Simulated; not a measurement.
# AgBr (model cell, started as NiAs type): heat capacity C_V against temperature, fitted and tested on a withheld row

System: AgBr (model cell, started as NiAs type), 2 Ag and 2 Br in the cell, space group P6_3/mmc. Cell as run: a = 4.267, b = 4.267, c = 6.363 Å, angles 90.0, 90.0, 120.0°, 4 atoms. From the study “Lattice dynamics of AgBr (model cell, started as NiAs type)”.

Method: DFT PBE, scalar-relativistic, plane waves, PAW; PAW set soft_1. Settings shared by all rows: cutoff 420 eV, 9×9×6 k-mesh, 3×3×2 q-mesh, fixed occupations, PAW set soft 1. The program's warnings: phonon interpolation lacks quadrupole term. Without the field, the optical modes at Γ span 41 to 118 cm⁻¹. With the macroscopic field of the longitudinal modes the top of the zone-centre spectrum lies at 119 cm⁻¹, against 118 cm⁻¹ without it. The starting cell was built on a prototype and not taken from a measurement, so the phase need not exist. These are harmonic frequencies at zero temperature: anharmonic shifts, linewidths and thermal expansion are left out.

Harmonic thermodynamic functions per atom, from the density of states. Interpolated from a 3×3×2 q mesh.

The table, with one value held back:

```tsv
temperature (K)	heat capacity C_V (J/mol-atom/K)
0	0.00
50	18.30
100	22.85
200	24.38
300	?
400	24.80
500	24.85
600	24.88
700	24.90
800	24.91
900	24.91
1000	24.92
```

Q: Fit the rows given and predict the heat capacity C_V at temperature = 300 K.

**Law.** At high temperature the harmonic heat capacity approaches 3R as C_V = 3R (1 − Θ²/20T² + b/T⁴), a parabola in 1/T², with Θ the second-moment Debye temperature. Only rows above 0.85 × 3R are used. In symbols, C_V = c0 + c1 w + c2 w², w = 10⁴/T², with heat capacity C_V in J/mol-atom/K.

**Fit.** Least squares on 9 rows gives c0 = 24.9434, c1 = -2.3067 and c2 = 0.21332.

```tsv
temperature (K)	w	computed	fit	computed − fit
100	1	22.85	22.850	0.000
200	0.25	24.38	24.380	0.000
400	0.0625	24.80	24.800	0.000
500	0.04	24.85	24.851	-0.001
600	0.027778	24.88	24.879	0.001
700	0.020408	24.90	24.896	0.004
800	0.015625	24.91	24.907	0.003
900	0.012346	24.91	24.915	-0.005
1000	0.01	24.92	24.920	0.000
```

The intercept, 24.94, stands against 3R = 24.94 J/(mol K). From the linear term, Θ = √(−20 × 10⁴ c1 / c0) = 136 K.

**Prediction.** At temperature = 300 K, w = 0.11111, so the law predicts 24.690 J/mol-atom/K. The computed value is 24.69 J/mol-atom/K, within one unit of its last digit of the prediction. The row lies between fitted rows, so this is an interpolation. The miss is of the size of the rounding of the printed values.

Run time: 4.9 min on 4 threads of Arm Neoverse V2, shared host (DFPT phonons, PBE, AgBr, 4 atoms, k-mesh 9×9×6, cutoff 420 eV, q-mesh 3×3×2).

[Logs are printed without paths, hosts, clocks, repeated set-up lines and the standing remarks that a program may print on its own settings, such as how far it seeks lower states.]

[Hosts, paths, dates, database ids (printed as entryN), source tags and the programs' standing remarks are cut or masked in the printed files.]
